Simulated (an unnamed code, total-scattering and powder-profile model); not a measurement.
**A powder scan of LiV2**

Simulated profile: kinematic lines, pseudo-Voigt shape with a Gaussian part from the instrument and a Lorentzian part 0.9λ/(D cos θ) + 4ε tan θ from the sample; no absorption or asymmetry.

Set-up: Cu Kα1+Kα2 X-rays, λ = 1.5406 Å (Kα1); 10° to 80° in steps of 0.02°; instrument width H² = U tan²θ + V tan θ + W with U = 0.0124, V = -0.00317, W = 0.00396 deg²; strongest peak 10000 counts, Poisson noise, background 1 % of it at low angle. The phase is pure LiV2. The structure is made up (other elements in a known structure type) and was relaxed with DFT (PBE) in that symmetry; it need not be stable. Peaks picked from the smoothed scan:

| 2θ (°) | height | FWHM (°) |
| --- | --- | --- |
| 22.415 | 0.9 | 0.220 |
| 31.910 | 100.0 | 0.232 |
| 33.190 | 43.9 | 0.226 |
| 45.743 | 34.7 | 0.259 |
| 46.696 | 63.0 | 0.290 |
| 57.665 | 21.3 | 0.334 |
| 66.648 | 6.8 | 0.395 |
| 69.606 | 2.9 | 0.393 |
| 75.805 | 6.7 | 0.476 |
| 76.537 | 6.6 | 0.324 |
| 78.660 | 5.5 | 0.454 |

Picked widths are read at half the prominence, so those of peaks with close neighbours or at the end of the range are artefacts. Each line has a Kα2 partner, which isn't picked apart here.

**Task.** Index the well-separated peaks and refine the cell.

On tetragonal axes (1/d² = (h² + k²)/a² + l²/c²) the peaks free of neighbours at other d are 31.910° = 110, 33.190° = 001, 45.743° = 200, 46.696° = 111, 57.665° = 201, 66.648° = 220, 69.606° = 002, 78.660° = 112. Least squares on the picked positions gives a = 3.9646 Å, c = 2.6982 Å, r.m.s. 0.0176° in 2θ. The other picked peaks are weak, overlap or lie at the end of the range, and are left out of the fit. Where Kα1 and Kα2 aren't resolved the maximum lies above the Kα1 position, which biases the cell low.

The simulation used a = 3.9649 Å, c = 2.6988 Å in P4/mmm, with crystallites of 60 nm and microstrain 0.0005; 12 lines above 0.2 % of the strongest lie in the range and 11 maxima were picked. The fitted edges miss the true ones by up to 0.0006 Å.

In the true structure no condition holds for general hkl: the lattice is primitive. The space group sets no further condition on zones or rows. Absences alone leave P4, P-4, P4/m, P422, P4mm, P-42m, P-4m2 and P4/mmm; intensities must choose among them.

Run time: 14 s on 4 threads of Intel Xeon at 2.70GHz, shared host (unnamed code, cell relaxation, PBE, spin-polarised, LiV2, 3 atoms, k-mesh 6×6×9, cutoff 420 eV).

[A formula made up here can match a known compound.]
